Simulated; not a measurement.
# Is the response still linear at 0.25 V/Å? 2H-MoSSe bilayer, AA

The dipole of a slab grows in proportion to a weak field along its normal. Does the weak-field slope carry to a strong field?

How it was computed: unnamed code, plane waves with PAW datasets (the program's set soft_2), PBE-D3(BJ); atoms held at their relaxed places, 18 Å of vacuum, dipole correction, cell area 8.95 Å², 18×18 k-points, smearing 0.02585 eV. Without field the slab has a gap of 1.00 eV.

```tsv
run	field (V/Å)	dipole (e·Å)
run 1	−0.03	−0.08769
run 2	0.00	−0.07156
run 3	0.03	−0.05544
run 4	0.25	?
```

**Question.** What value belongs in the row marked “?”, and how far can the other rows tell?

A least-squares line through the 3 rows shown has slope 0.537500 and intercept −0.071563; no row lies more than 0.00001 e·Å off it. A perfect conductor with that slope would be 180.95 × 0.53750 / 8.95 = 10.87 Å thick. At 0.25 it gives 0.537500 × 0.25 + (−0.071563) = 0.06281 e·Å, beyond the rows fitted. Rounding and scatter of the rows alone allow about ±0.00004 e·Å there.

The run itself gives 0.06317 e·Å: a miss of +0.00036 e·Å. That is under 1 % of the induced dipole, so the response is still linear.

Caveats: Ions are held, so this is the electronic response. Of the series that stay linear within 1 %, this collection keeps about one in seven, and it keeps all that bend.

Measured cost of this study's runs, whether or not they are used above (MoSeS, 6 atoms, cutoff 420 eV), all on 4 threads of Arm Neoverse V1, shared host:

| run | level | k-mesh | runs | wall time |
| --- | --- | --- | --- | --- |
| cell relaxation | PBE-D3(BJ) | 12×12×1 | 1 | 89 s |
| SCF, bands and DOS | PBE-D3(BJ) | 18×18×1 | 2 | 34 to 36 s each |
| SCF and bands | PBE-D3(BJ) | 18×18×1 | 4 | 23 to 25 s each |
| relaxation of atoms | PBE-D3(BJ) | 12×12×1 | 2 | 18 to 19 s each |
| SCF and bands | PBE, spin-orbit | 12×12×1 | 2 | 97 s to 1.7 min each |

[Logs are printed without paths, hosts, clocks, repeated set-up lines and the standing remarks that a program may print on its own settings, such as how far it seeks lower states.]
